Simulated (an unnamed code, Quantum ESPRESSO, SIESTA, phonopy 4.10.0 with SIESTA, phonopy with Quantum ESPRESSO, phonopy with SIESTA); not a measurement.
# Rb3SCl (Pm-3m): what a setting does to phonons from forces, part 2 of 3

Which setting is enough for the force constants of Rb3SCl (Pm-3m)?

Quantum ESPRESSO 7.5; DFT LDA, plane waves, GBRV ultrasoft pseudopotentials (first level; the others are named where they enter).

So far, highest optical zone-centre mode (no LO-TO term) (cm⁻¹): step 5 (force constants by phonopy, Quantum ESPRESSO LDA (own cell)) 210.

The structure was built from a prototype and need not be the compound's stable phase.

### 7. From forces to phonons, energy shift 0.001 Ry

Level of this step: DFT LDA, numerical atomic orbitals (TZP), PseudoDojo norm-conserving pseudopotentials converted to PSML (phonopy 4.10.0 with SIESTA).

Contents of phonons.py:

```python
import numpy as np
import phonopy

ph = phonopy.load('phonopy_disp.yaml', produce_fc=False, is_nac=False)
f = np.load('forces.npy')
ph.forces = f - f.mean(axis=1, keepdims=True)
ph.produce_force_constants()
ph.symmetrize_force_constants()
ph.run_qpoints([[0, 0, 0]])
print('THz', np.round(ph.qpoints.frequencies[0], 3))
ph.set_irreps([0, 0, 0], degeneracy_tolerance=0.05)
ph.show_irreps()
```

Run with:

```
$ python phonons.py
```

What it wrote:

```text
THz [-1.992 -1.992 -1.992 -1.199 -1.199 -1.199 -0.    -0.     0.     2.144
  2.144  2.144  7.789  7.789  7.789]

-------------------------------
  Irreducible representations
-------------------------------
q-point: [0. 0. 0.]
Point group: m-3m
Point group at q-point: m-3m

Original rotation matrices:

     1         2         3         4         5         6
 --------  --------  --------  --------  --------  --------
  1  0  0  -1  0  0   0 -1  0   0  1  0  -1  0  0   1  0  0
  0  1  0   0 -1  0   1  0  0  -1  0  0   0 -1  0   0  1  0
  0  0  1   0  0 -1   0  0  1   0  0 -1   0  0  1   0  0 -1

     7         8         9        10        11        12
 --------  --------  --------  --------  --------  --------
[...]
13        14        15        16        17        18
 --------  --------  --------  --------  --------  --------
[...]
37        38        39        40        41        42
[...]
43        44        45        46        47        48
[...]
Transformation matrix:

 1.000  0.000  0.000
 0.000  1.000  0.000
[...]
C2        sgd       C3        S6        C4        S4
[...]
C3        S6        C2        sgd       C3        S6
[...]
C4        S4        C3        S6        C4        S4
[...]
C3        S6        C2        sgd       C3        S6
 --------  --------  --------  --------  --------  --------
[...]
C2        sgd       C3        S6        C4        S4
 --------  --------  --------  --------  --------  --------
[...]
0  0 -1   0  0  1   0  0 -1   0  0  1   0  0 -1   0  0  1
  0 -1  0   0  1  0  -1  0  0   1  0  0   0  1  0   0 -1  0

Character table:

  1 (  -1.992): T1u
    ( 3,   0.0) ( 3, 180.0) ( 1,   0.0) ( 1, 180.0) ( 1, 180.0) ( 1,   0.0)
    ( 1,   0.0) ( 1, 180.0) ( 1, 180.0) ( 1,   0.0) ( 1, 180.0) ( 1,   0.0)
    ( 1, 180.0) ( 1,   0.0) ( 1, 180.0) ( 1,   0.0) ( 0,   0.0) ( 0,   0.0)
[...]
4 (  -1.199): T2u
[...]
7 (  -0.000): T1u
[...]
10 (   2.144): T1u
[...]
13 (   7.789): T1u
[...]
( 0,   0.0) ( 0,   0.0) ( 1, 180.0) ( 1,   0.0) ( 0,   0.0) ( 0,   0.0)
    ( 1, 180.0) ( 1,   0.0) ( 0,   0.0) ( 0,   0.0) ( 1,   0.0) ( 1, 180.0)
```

The highest optical mode goes from 210 cm⁻¹ in the first run to 260 cm⁻¹ in the same cell.

### 8. Side by side: Quantum ESPRESSO LDA GBRV ultrasoft 40 (own cell) and SIESTA LDA TZP, shift 0.001 Ry

Both runs label their modes, so like is set beside like.

Worked out from the results:

```
root-mean-square difference : 25.49 cm⁻¹
largest difference          : 50.06 cm⁻¹
```

Optical modes, paired by symmetry label. Frequencies side by side, by row:

```tsv
q (reciprocal lattice)	mode	Quantum ESPRESSO LDA GBRV ultrasoft 40 (own cell) (cm⁻¹)	SIESTA LDA TZP, shift 0.001 Ry (cm⁻¹)
0 0 0	1	-70.7	-66.44
0 0 0	2	-70.7	-66.44
0 0 0	3	-70.7	-66.44
0 0 0	4	-36.15	-40.01
0 0 0	5	-36.15	-40.01
0 0 0	6	-36.15	-40.01
0 0 0	10	63.84	71.52
0 0 0	11	63.84	71.52
0 0 0	12	63.84	71.52
0 0 0	13	209.8	259.8
0 0 0	14	209.8	259.8
0 0 0	15	209.8	259.8
```

The largest difference on the solved modes is 50.1 cm⁻¹, 24 % of the first level's highest frequency, on a mode that goes from 210 to 260 cm⁻¹.

### 9. Displaced cells, energy shift 0.005 Ry

Contents of forces.py:

```python
import os
import numpy as np
from ase.io import read, write
from ase.units import Rydberg
from ase.calculators.siesta import Siesta
from ase.calculators.siesta.parameters import Species
from glob import glob

def calculator(label):
    return Siesta(label='siesta', directory=label, command='mpirun -n 4 siesta < PREFIX.fdf > PREFIX.out', xc='PW92', basis_set='TZP',
                  energy_shift=0.005 * Rydberg, mesh_cutoff=800 * Rydberg, spin='non-polarized', pseudo_path=os.path.abspath('pseudo'), symlink_pseudos=True,
                  species=[Species(symbol=e, basis_set='TZP', pseudopotential=e + '.psml') for e in ['Cl', 'S', 'Rb']],
                  fdf_arguments={'kgrid.MonkhorstPack': ['4 0 0 0.0', '0 4 0 0.0', '0 0 4 0.0'], 'SCF.DM.Tolerance': 1e-6, 'MaxSCFIterations': 200, 'SCF.MustConverge': True,
                                 'ElectronicTemperature': '0.01 eV', 'SCF.Mixer.Weight': 0.2, 'SCF.Mixer.History': 8, 'Diag.ParallelOverK': True,
                                 'Grid.CellSampling': ['0.5 0.5 0.0', '0.5 0.0 0.5', '0.0 0.5 0.5']})

forces = []
for name in sorted(glob('POSCAR-*')):
    atoms = read(name, format='vasp')
    atoms.calc = calculator(name.replace('POSCAR', 'disp'))
    forces.append(atoms.get_forces())
    print(name, 'energy', round(atoms.get_potential_energy(), 6), 'eV  largest force', round(float(abs(forces[-1]).max()), 5), 'eV/A', flush=True)
np.save('forces.npy', np.array(forces))
```

Contents of POSCAR:

```
Cl S  Rb
 1.0000000000000000
     6.0700075999999985    0.0000000000000000    0.0000000000000000
     0.0000000000000000    6.0700075999999985    0.0000000000000000
     0.0000000000000000    0.0000000000000000    6.0700075999999985
 Cl  S   Rb 
   1   1   3
Direct
  0.0000000000000000  0.0000000000000000  0.0000000000000000
  0.5000000000000000  0.5000000000000000  0.5000000000000000
  0.5000000000000000  0.5000000000000000  0.0000000000000000
  0.5000000000000000  0.0000000000000000  0.5000000000000000
  0.0000000000000000  0.5000000000000000  0.5000000000000000
```

Contents of displace.py:

```python
import phonopy
from phonopy.interface.calculator import read_crystal_structure, write_supercells_with_displacements

cell, info = read_crystal_structure('POSCAR', interface_mode='vasp')
ph = phonopy.Phonopy(cell, supercell_matrix=[1, 1, 1], primitive_matrix='P')
ph.generate_displacements(distance=0.02)
write_supercells_with_displacements('vasp', ph.supercell, ph.supercells_with_displacements)
ph.save('phonopy_disp.yaml')
print(len(ph.supercells_with_displacements), 'displaced supercells of', len(ph.supercell), 'atoms')
```

Run with:

```
$ python displace.py
$ python forces.py
```

What it wrote:

```text
POSCAR-001 energy -2963.607006 eV  largest force 0.008 eV/A
POSCAR-002 energy -2963.605782 eV  largest force 0.11784 eV/A
POSCAR-003 energy -2963.606325 eV  largest force 0.10068 eV/A
```

The largest force components lie between 0.008 and 0.12 eV/Å.

### 10. Force constants by phonopy, energy shift 0.005 Ry

phonons.py is that of step 7.

Run with:

```
$ python phonons.py
```

What it wrote:

```text
THz [-2.13  -2.13  -2.13  -1.837 -1.837 -1.837 -0.    -0.     0.     2.359
  2.359  2.359  7.876  7.876  7.876]

-------------------------------
  Irreducible representations
-------------------------------
q-point: [0. 0. 0.]
Point group: m-3m
Point group at q-point: m-3m

Original rotation matrices:

     1         2         3         4         5         6
 --------  --------  --------  --------  --------  --------
  1  0  0  -1  0  0   0 -1  0   0  1  0  -1  0  0   1  0  0
  0  1  0   0 -1  0   1  0  0  -1  0  0   0 -1  0   0  1  0
  0  0  1   0  0 -1   0  0  1   0  0 -1   0  0  1   0  0 -1

     7         8         9        10        11        12
 --------  --------  --------  --------  --------  --------
[...]
13        14        15        16        17        18
 --------  --------  --------  --------  --------  --------
[...]
37        38        39        40        41        42
[...]
43        44        45        46        47        48
[...]
Transformation matrix:

 1.000  0.000  0.000
 0.000  1.000  0.000
[...]
C2        sgd       C3        S6        C4        S4
[...]
C3        S6        C2        sgd       C3        S6
[...]
C4        S4        C3        S6        C4        S4
[...]
C3        S6        C2        sgd       C3        S6
 --------  --------  --------  --------  --------  --------
[...]
C2        sgd       C3        S6        C4        S4
 --------  --------  --------  --------  --------  --------
[...]
0  0 -1   0  0  1   0  0 -1   0  0  1   0  0 -1   0  0  1
  0 -1  0   0  1  0  -1  0  0   1  0  0   0  1  0   0 -1  0

Character table:

  1 (  -2.130): T2u
    ( 3,   0.0) ( 3, 180.0) ( 1, 180.0) ( 1,   0.0) ( 1, 180.0) ( 1,   0.0)
    ( 1, 180.0) ( 1,   0.0) ( 1, 180.0) ( 1,   0.0) ( 1,   0.0) ( 1, 180.0)
    ( 1, 180.0) ( 1,   0.0) ( 1,   0.0) ( 1, 180.0) ( 0,   0.0) ( 0,   0.0)
[...]
4 (  -1.837): T1u
[...]
7 (  -0.000): T1u
[...]
10 (   2.359): T1u
[...]
13 (   7.876): T1u
[...]
( 0,   0.0) ( 0,   0.0) ( 1, 180.0) ( 1,   0.0) ( 0,   0.0) ( 0,   0.0)
    ( 1, 180.0) ( 1,   0.0) ( 0,   0.0) ( 0,   0.0) ( 1,   0.0) ( 1, 180.0)
```

The highest optical mode goes from 210 cm⁻¹ in the first run to 263 cm⁻¹ in the same cell.

### 11. The two compared: Quantum ESPRESSO LDA GBRV ultrasoft 40 (own cell) and SIESTA LDA TZP, shift 0.005 Ry

Numbers from this step:

```yaml
root_mean_square_difference: 32.91 cm⁻¹
largest_difference: 52.95 cm⁻¹
```

Optical modes, paired by symmetry label. Frequencies side by side, by row:

```tsv
q (reciprocal lattice)	mode	Quantum ESPRESSO LDA GBRV ultrasoft 40 (own cell) (cm⁻¹)	SIESTA LDA TZP, shift 0.005 Ry (cm⁻¹)
0 0 0	1	-70.7	-61.29
0 0 0	2	-70.7	-61.29
0 0 0	3	-70.7	-61.29
0 0 0	4	-36.15	-71.06
0 0 0	5	-36.15	-71.06
0 0 0	6	-36.15	-71.06
0 0 0	10	63.84	78.68
0 0 0	11	63.84	78.68
0 0 0	12	63.84	78.68
0 0 0	13	209.8	262.7
0 0 0	14	209.8	262.7
0 0 0	15	209.8	262.7
```

The largest difference on the solved modes is 53.0 cm⁻¹, 25 % of the first level's highest frequency, on a mode that goes from 210 to 263 cm⁻¹.

### 12. Forces on displaced atoms, energy shift 0.01 Ry

Changes to forces.py since step 9:

```diff
@@ -10,3 +10,3 @@
     return Siesta(label='siesta', directory=label, command='mpirun -n 4 siesta < PREFIX.fdf > PREFIX.out', xc='PW92', basis_set='TZP',
-                  energy_shift=0.005 * Rydberg, mesh_cutoff=800 * Rydberg, spin='non-polarized', pseudo_path=os.path.abspath('pseudo'), symlink_pseudos=True,
+                  energy_shift=0.01 * Rydberg, mesh_cutoff=800 * Rydberg, spin='non-polarized', pseudo_path=os.path.abspath('pseudo'), symlink_pseudos=True,
                   species=[Species(symbol=e, basis_set='TZP', pseudopotential=e + '.psml') for e in ['Cl', 'S', 'Rb']],
```

POSCAR is that of step 9.

displace.py is that of step 9.

Run with:

```
$ python displace.py
$ python forces.py
```

What it wrote:

```text
POSCAR-001 energy -2962.064316 eV  largest force 0.00737 eV/A
POSCAR-002 energy -2962.06318 eV  largest force 0.11118 eV/A
POSCAR-003 energy -2962.063732 eV  largest force 0.09518 eV/A
```

The largest force components lie between 0.0074 and 0.11 eV/Å.

### 13. From forces to phonons, energy shift 0.01 Ry

phonons.py is that of step 10.

Run with:

```
$ python phonons.py
```

What it wrote:

```text
THz [-2.662 -2.662 -2.662 -1.602 -1.602 -1.602 -0.     0.     0.     2.462
  2.462  2.462  7.621  7.621  7.621]

-------------------------------
  Irreducible representations
-------------------------------
q-point: [0. 0. 0.]
Point group: m-3m
Point group at q-point: m-3m

Original rotation matrices:

     1         2         3         4         5         6
 --------  --------  --------  --------  --------  --------
  1  0  0  -1  0  0   0 -1  0   0  1  0  -1  0  0   1  0  0
  0  1  0   0 -1  0   1  0  0  -1  0  0   0 -1  0   0  1  0
  0  0  1   0  0 -1   0  0  1   0  0 -1   0  0  1   0  0 -1

     7         8         9        10        11        12
 --------  --------  --------  --------  --------  --------
[...]
13        14        15        16        17        18
 --------  --------  --------  --------  --------  --------
[...]
37        38        39        40        41        42
[...]
43        44        45        46        47        48
[...]
Transformation matrix:

 1.000  0.000  0.000
 0.000  1.000  0.000
[...]
C2        sgd       C3        S6        C4        S4
[...]
C3        S6        C2        sgd       C3        S6
[...]
C4        S4        C3        S6        C4        S4
[...]
C3        S6        C2        sgd       C3        S6
 --------  --------  --------  --------  --------  --------
[...]
C2        sgd       C3        S6        C4        S4
 --------  --------  --------  --------  --------  --------
[...]
0  0 -1   0  0  1   0  0 -1   0  0  1   0  0 -1   0  0  1
  0 -1  0   0  1  0  -1  0  0   1  0  0   0  1  0   0 -1  0

Character table:

  1 (  -2.662): T2u
    ( 3,   0.0) ( 3, 180.0) ( 1, 180.0) ( 1,   0.0) ( 1, 180.0) ( 1,   0.0)
    ( 1, 180.0) ( 1,   0.0) ( 1, 180.0) ( 1,   0.0) ( 1,   0.0) ( 1, 180.0)
    ( 1, 180.0) ( 1,   0.0) ( 1,   0.0) ( 1, 180.0) ( 0,   0.0) ( 0,   0.0)
[...]
4 (  -1.602): T1u
[...]
7 (  -0.000): T1u
[...]
10 (   2.462): T1u
[...]
13 (   7.621): T1u
[...]
( 0,   0.0) ( 0,   0.0) ( 1, 180.0) ( 1,   0.0) ( 0,   0.0) ( 0,   0.0)
    ( 1, 180.0) ( 1,   0.0) ( 0,   0.0) ( 0,   0.0) ( 1,   0.0) ( 1, 180.0)
```

The highest optical mode goes from 210 cm⁻¹ in the first run to 254 cm⁻¹ in the same cell.

### 14. Side by side: Quantum ESPRESSO LDA GBRV ultrasoft 40 (own cell) and SIESTA LDA TZP, shift 0.01 Ry

Numbers from this step:

| Item | Value |
| --- | --- |
| root-mean-square difference | 36.66 cm⁻¹ |
| largest difference | 52.63 cm⁻¹ |

Optical modes, paired by symmetry label. Frequencies side by side, by row:

```tsv
q (reciprocal lattice)	mode	Quantum ESPRESSO LDA GBRV ultrasoft 40 (own cell) (cm⁻¹)	SIESTA LDA TZP, shift 0.01 Ry (cm⁻¹)
0 0 0	1	-70.7	-53.45
0 0 0	2	-70.7	-53.45
0 0 0	3	-70.7	-53.45
0 0 0	4	-36.15	-88.78
0 0 0	5	-36.15	-88.78
0 0 0	6	-36.15	-88.78
0 0 0	10	63.84	82.11
0 0 0	11	63.84	82.11
0 0 0	12	63.84	82.11
0 0 0	13	209.8	254.2
0 0 0	14	209.8	254.2
0 0 0	15	209.8	254.2
```

The largest difference on the solved modes is 52.6 cm⁻¹, 25 % of the first level's highest frequency, on a mode that goes from 36i to 89i cm⁻¹.

### 15. Displaced cells, energy shift 0.02 Ry

Changes to forces.py since step 12:

```diff
@@ -10,3 +10,3 @@
     return Siesta(label='siesta', directory=label, command='mpirun -n 4 siesta < PREFIX.fdf > PREFIX.out', xc='PW92', basis_set='TZP',
-                  energy_shift=0.01 * Rydberg, mesh_cutoff=800 * Rydberg, spin='non-polarized', pseudo_path=os.path.abspath('pseudo'), symlink_pseudos=True,
+                  energy_shift=0.02 * Rydberg, mesh_cutoff=800 * Rydberg, spin='non-polarized', pseudo_path=os.path.abspath('pseudo'), symlink_pseudos=True,
                   species=[Species(symbol=e, basis_set='TZP', pseudopotential=e + '.psml') for e in ['Cl', 'S', 'Rb']],
```

POSCAR is that of step 12.

displace.py is that of step 12.

Run with:

```
$ python displace.py
$ python forces.py
```

What it wrote:

```text
POSCAR-001 energy -2958.815493 eV  largest force 0.00767 eV/A
POSCAR-002 energy -2958.814397 eV  largest force 0.10598 eV/A
POSCAR-003 energy -2958.814824 eV  largest force 0.09904 eV/A
```

The largest force components lie between 0.0077 and 0.11 eV/Å.

### 16. From forces to phonons, energy shift 0.02 Ry

phonons.py is that of step 13.

Run with:

```
$ python phonons.py
```

What it wrote:

```text
THz [-2.308 -2.308 -2.308 -1.828 -1.828 -1.828 -0.     0.     0.     2.274
  2.274  2.274  7.524  7.524  7.524]

-------------------------------
  Irreducible representations
-------------------------------
q-point: [0. 0. 0.]
Point group: m-3m
Point group at q-point: m-3m

Original rotation matrices:

     1         2         3         4         5         6
 --------  --------  --------  --------  --------  --------
  1  0  0  -1  0  0   0 -1  0   0  1  0  -1  0  0   1  0  0
  0  1  0   0 -1  0   1  0  0  -1  0  0   0 -1  0   0  1  0
  0  0  1   0  0 -1   0  0  1   0  0 -1   0  0  1   0  0 -1

     7         8         9        10        11        12
 --------  --------  --------  --------  --------  --------
[...]
13        14        15        16        17        18
 --------  --------  --------  --------  --------  --------
[...]
37        38        39        40        41        42
[...]
43        44        45        46        47        48
[...]
Transformation matrix:

 1.000  0.000  0.000
 0.000  1.000  0.000
[...]
C2        sgd       C3        S6        C4        S4
[...]
C3        S6        C2        sgd       C3        S6
[...]
C4        S4        C3        S6        C4        S4
[...]
C3        S6        C2        sgd       C3        S6
 --------  --------  --------  --------  --------  --------
[...]
C2        sgd       C3        S6        C4        S4
 --------  --------  --------  --------  --------  --------
[...]
0  0 -1   0  0  1   0  0 -1   0  0  1   0  0 -1   0  0  1
  0 -1  0   0  1  0  -1  0  0   1  0  0   0  1  0   0 -1  0

Character table:

  1 (  -2.308): T2u
    ( 3,   0.0) ( 3, 180.0) ( 1, 180.0) ( 1,   0.0) ( 1, 180.0) ( 1,   0.0)
    ( 1, 180.0) ( 1,   0.0) ( 1, 180.0) ( 1,   0.0) ( 1,   0.0) ( 1, 180.0)
    ( 1, 180.0) ( 1,   0.0) ( 1,   0.0) ( 1, 180.0) ( 0,   0.0) ( 0,   0.0)
[...]
4 (  -1.828): T1u
[...]
7 (  -0.000): T1u
[...]
10 (   2.274): T1u
[...]
13 (   7.524): T1u
[...]
( 0,   0.0) ( 0,   0.0) ( 1, 180.0) ( 1,   0.0) ( 0,   0.0) ( 0,   0.0)
    ( 1, 180.0) ( 1,   0.0) ( 0,   0.0) ( 0,   0.0) ( 1,   0.0) ( 1, 180.0)
```

The highest optical mode goes from 210 cm⁻¹ in the first run to 251 cm⁻¹ in the same cell.

### 17. The two compared: Quantum ESPRESSO LDA GBRV ultrasoft 40 (own cell) and SIESTA LDA TZP, shift 0.02 Ry

Numbers from this step:

* root-mean-square difference: 30.02 cm⁻¹
* largest difference: 41.2 cm⁻¹

Optical modes, paired by symmetry label. Frequencies side by side, by row:

```tsv
q (reciprocal lattice)	mode	Quantum ESPRESSO LDA GBRV ultrasoft 40 (own cell) (cm⁻¹)	SIESTA LDA TZP, shift 0.02 Ry (cm⁻¹)
0 0 0	1	-70.7	-60.99
0 0 0	2	-70.7	-60.99
0 0 0	3	-70.7	-60.99
0 0 0	4	-36.15	-76.99
0 0 0	5	-36.15	-76.99
0 0 0	6	-36.15	-76.99
0 0 0	10	63.84	75.85
0 0 0	11	63.84	75.85
0 0 0	12	63.84	75.85
0 0 0	13	209.8	251
0 0 0	14	209.8	251
0 0 0	15	209.8	251
```

The largest difference on the solved modes is 41.2 cm⁻¹, 20 % of the first level's highest frequency, on a mode that goes from 210 to 251 cm⁻¹.

(Part 2 of 3 ends here.)

[Host names and launcher messages were left out of these logs when they were recorded.]

[Logs are printed without paths, hosts, clocks, repeated set-up lines and the standing remarks that a program may print on its own settings, such as how far it seeks lower states.]

[Hosts, paths, dates, database ids (printed as entryN), source tags and the programs' standing remarks are cut or masked in the printed files.]
